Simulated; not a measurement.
# Dielectric response of SrTe (001) films, part 4 of 4

How well do thin rocksalt SrTe (001) films screen a perpendicular field?

Plane-wave DFT, PBEsol, built-in PAW.

So far. Step 20 (Field on, atoms free, 16 atoms, units 8, field 0.05 V/Å): The dipole is 0.152 e·Å, and the gap on the mesh 1.645 eV. Step 21 (Relaxing in the field, 16 atoms, units 8, field -0.05 …): The dipole is -0.152 e·Å, and the gap on the mesh 1.645 eV.

### Step 22. Response with the atoms relaxed, 16 atoms, units 8 (continued)

Local field over the applied field, running mean. From the potentials at -0.05 and 0.05 V/Å; running mean over 3.33 Å, taken twice. Table of local field over applied field by z:

z (Å), local field over applied field and a bar:
```
        5      0.924 ##############################
        6      0.845 ###########################
        7      0.578 ##################
        8      0.334 ##########
        9      0.064 #
       10      0.053 #
       11      0.061 #
       12      0.101 ###
       13      0.120 ###
       14      0.105 ###
       15      0.094 ##
       16      0.063 #
       17      0.081 ##
       18      0.085 ##
       19      0.096 ##
       20      0.093 ##
       21      0.093 ##
       22      0.096 ##
       23      0.086 ##
       24      0.082 ##
       25      0.077 ##
       26      0.079 ##
       27      0.100 ###
       28      0.110 ###
       29      0.143 ####
       30      0.067 ##
       31      0.048 #
       32      0.021 
       33      0.278 #########
       34      0.497 ################
       35      0.756 ########################
       36      0.910 ##############################
```

The induced dipole is that of a conductor 24.88 Å thick.

### Step 23. Electronic ε from the series

This step: plane-wave DFT, PBEsol, built-in PAW; permittivity from the thickness series, atoms held.

Each added layer adds t(1 − 1/ε) to the dipole term, so the slope against thickness gives ε without a choice of where the film ends.

This step gave:

```
slope                : 0.8366
intercept of the fit : 3.239 Å
ε of the interior    : 6.121
```

Equivalent conductor thickness against distance between the outer atoms:

| distance between the outer atoms (Å) | equivalent conductor thickness (Å) |
| --- | --- |
| 6.68 | 8.83 |
| 13.29 | 14.4 |
| 23.18 | 22.6 |

By hand, from the thinnest and the thickest film: slope = (22.640 − 8.833) / (23.185 − 6.681) = 0.837, so ε = 1/(1 − 0.837) = 6.12.

### Step 24. Static ε from the series

This step: plane-wave DFT, PBEsol, built-in PAW; permittivity from the thickness series, atoms relaxed.

The same fit for the relaxed films. The nearer its slope lies to 1, the more ε hangs on small errors.

This step gave:

```
slope                : 0.9039
intercept of the fit : 3.914 Å
ε of the interior    : 10.40
```

Table of equivalent conductor thickness by distance between the outer atoms:

| distance between the outer atoms (Å) | equivalent conductor thickness (Å) |
| --- | --- |
| 6.68 | 9.97 |
| 13.29 | 15.9 |
| 23.19 | 24.9 |

By hand, from the thinnest and the thickest film: slope = (24.884 − 9.970) / (23.186 − 6.678) = 0.903, so ε = 1/(1 − 0.903) = 10.4. One nm of such a film has the capacitance of 3.9/10.4 = 0.38 nm of SiO₂ (its equivalent oxide thickness).

### Step 25. The same run with other settings

This step: plane-wave DFT, PBEsol, built-in PAW, but for the change named below.

System of this step: SrTe (001), 3 units. The cell holds 6 atoms: 3 Sr and 3 Te. Its edges and angles: a = 4.709 Å, b = 4.709 Å, c = 24.660 Å, α = 90.0°, β = 90.0°, γ = 90.0°. It derives from SrTe (rocksalt SrTe). Vacuum lies along c.

A run with a changed input: it repeats the earlier run at 0.1 V/Å, 3 units with hamiltonian.xc from pbesol to r2scan, hamiltonian.dispersion to d3bj and kpoints.mp_grid.grid from [6, 6, 1] to [4, 4, 1].

The input, input.yaml:

```yaml
crystal:
  lattice:
    - [4.70933116, 0.0, 0.0]
    - [0.0, 4.70933116, 0.0]
    - [0.0, 0.0, 24.66]
  atoms:
    - { symbol: Sr, position: [0.5, 0.5, 0.3696541294] }
    - { symbol: Te, position: [0.0, 0.0, 0.3645474657] }
    - { symbol: Sr, position: [0.0, 0.0, 0.500000016] }
    - { symbol: Te, position: [0.5, 0.5, 0.4999999761] }
    - { symbol: Sr, position: [0.5, 0.5, 0.6303459096] }
    - { symbol: Te, position: [0.0, 0.0, 0.6354525032] }
kpoints:
  mp_grid: { grid: [4, 4, 1] }
hamiltonian:
  xc: r2scan
  dispersion: d3bj
scf:
  occupations: { method: fixed }
  convergence: { dr2_threshold: 1.0e-10 }
efield:
  axis: 3
  dipole_correction: true
  ramp_position: 0.97
  ramp_width: 0.06
  amplitude: 0.1
output:
  write_potential: true
  write_density: true
  volumetric_format: npy
```

The run is started by

```sh
dft run input.yaml --threads 4 --pin off --max-ram 8192MiB --backend cpu --events-out ev --progress --plain --runs-dir out
```

Numbers of over 12 decimals in the logs are rounded to 6 here.

Log:

```text
Warning: the engine holds no damping parameters fitted to this dispersion correction and functional, so the run takes those fitted to r2scan beside the three-body term, which d3bj leaves out (hamiltonian.dispersion, under Limitations)
[...]
Crystal: 6 atoms, lattice volume = 546.905 Å³
Basis set: ecut = 500 eV, 13897 PW (Γ), exchange–correlation on 144×144×720 points (64 copies of the dense FFT grid, shifted against one another)
Bands: 47, of which v1, the nominal top of the filled ones, is band 39 counted from 1 (38 counted from 0)
Symmetry: 8 space group operations
k-points: 6 of 16
[...]
SCF iter   1: F=—  HF=-31661.708518 eV  |F-HF|=—  |Δ(HF+E_count)|=         —  Δρ=2.01e-3  dr2=1.03e-1  dr2_τ=1.61e-2  ethr=1.77e-3  p=0.000 e·Å  D=3.58e-7 V/Å  ΔV_dip=-0.00 eV  dr2_dipole=4.17e-2  V_vac-E_F(+/−)=5.60/3.36 eV  ⟨swp⟩=8.7  Hψ=1324  notcnv=0  defer=33
[...]
SCF iter  11: F=-31661.811413 eV  HF=-31661.811413 eV  |F-HF|=2.55e-11  |Δ(HF+E_count)|=   1.77e-9  Δρ=8.63e-8  dr2=3.10e-11  dr2_τ=1.63e-12  ethr=1.00e-12  p=0.106 e·Å  D=3.51e-2 V/Å  ΔV_dip=-0.87 eV  dr2_dipole=2.54e-12  V_vac-E_F(+/−)=5.32/3.94 eV  ⟨swp⟩=26.7  Hψ=2087  notcnv=0
SCF 1 converged in 11 iterations: F = -31661.811413 eV  dr2 = 3.10e-11
[...]
SCF converged after 11 iterations
[...]
Free energy (F): -31661.811413 eV
[...]
Internal energy: -31661.811413 eV  (E = F + TS)
E sigma→0 (E₀):  -31661.811413 eV
Fermi energy:    -0.141135 eV
Dipole field:    D = 0.035085 V/Å  (p = 0.106040 e·Å, saw-weighted, corrected)
Work function:   not extracted (applied field tilts the vacuum); planar V_es + V_field profile in the machine report
[...]
--- Band table (eV; the first three rows and the last of 6) ---
  k-point 0: bands = [... 35 lower, -0.3489, -0.3489, -0.1411, -0.1411, 2.1274, 2.7096, 3.1148, 3.3788, ... 4 higher]
  k-point 1: bands = [... 35 lower, -0.9410, -0.7141, -0.6510, -0.5721, 3.1973, 3.3912, 3.6690, 3.8940, ... 4 higher]
  k-point 2: bands = [... 35 lower, -1.0237, -0.9790, -0.9033, -0.8623, 3.8053, 4.0374, 4.3438, 4.9142, ... 4 higher]
  k-point 5: bands = [... 35 lower, -1.0636, -1.0636, -0.8839, -0.4348, 2.4549, 2.4549, 4.0064, 4.0064, ... 4 higher]
```

Run time: 14 s. Hardware: 4 threads of Arm Neoverse V1, shared host; peak memory 1.6 GiB.

| quantity | this run | earlier run | difference |
| --- | --- | --- | --- |
| dipole along the normal (e·Å) | 0.1060 | 0.1083 | -0.0022 |
| gap on the k-mesh (eV) | 2.268 | 1.798 | 0.47 |

What moves beyond 0.01 in its unit (for the dipole 0.5 % and 5e-5 e·Å): gap on the k-mesh (+0.47 eV) and dipole along the normal (-0.00222 e·Å).

The change shows in the results, which are not taken further.

### Step 26. Results

```yaml
electronic_eps_from_the_thickness_series: 6.12
static_eps_from_the_thickness_series: 10.4
local_electronic_eps_middle_of_8_units: 6.18
```

The films give an electronic ε of 6.12 and a static ε of 10.4. The slope of the series and the field inside the thickest film give 6.12 and 6.18, in agreement. Ions raise ε from 6.12 to 10.4. The in-plane lattice constants are held at typed bulk values. Semilocal functionals tend to overestimate the electronic ε a little.

[Logs are printed without paths, hosts, clocks, repeated set-up lines and the standing remarks that a program may print on its own settings, such as how far it seeks lower states.]

[Hosts, paths, dates, database ids (printed as entryN), source tags and the programs' standing remarks are cut or masked in the printed files.]

[Maps of the electrostatic potential energy from the program leave out the sawtooth potential of an applied field or a dipole correction, so their vacuum need not be flat; planar profiles and work functions include it.]
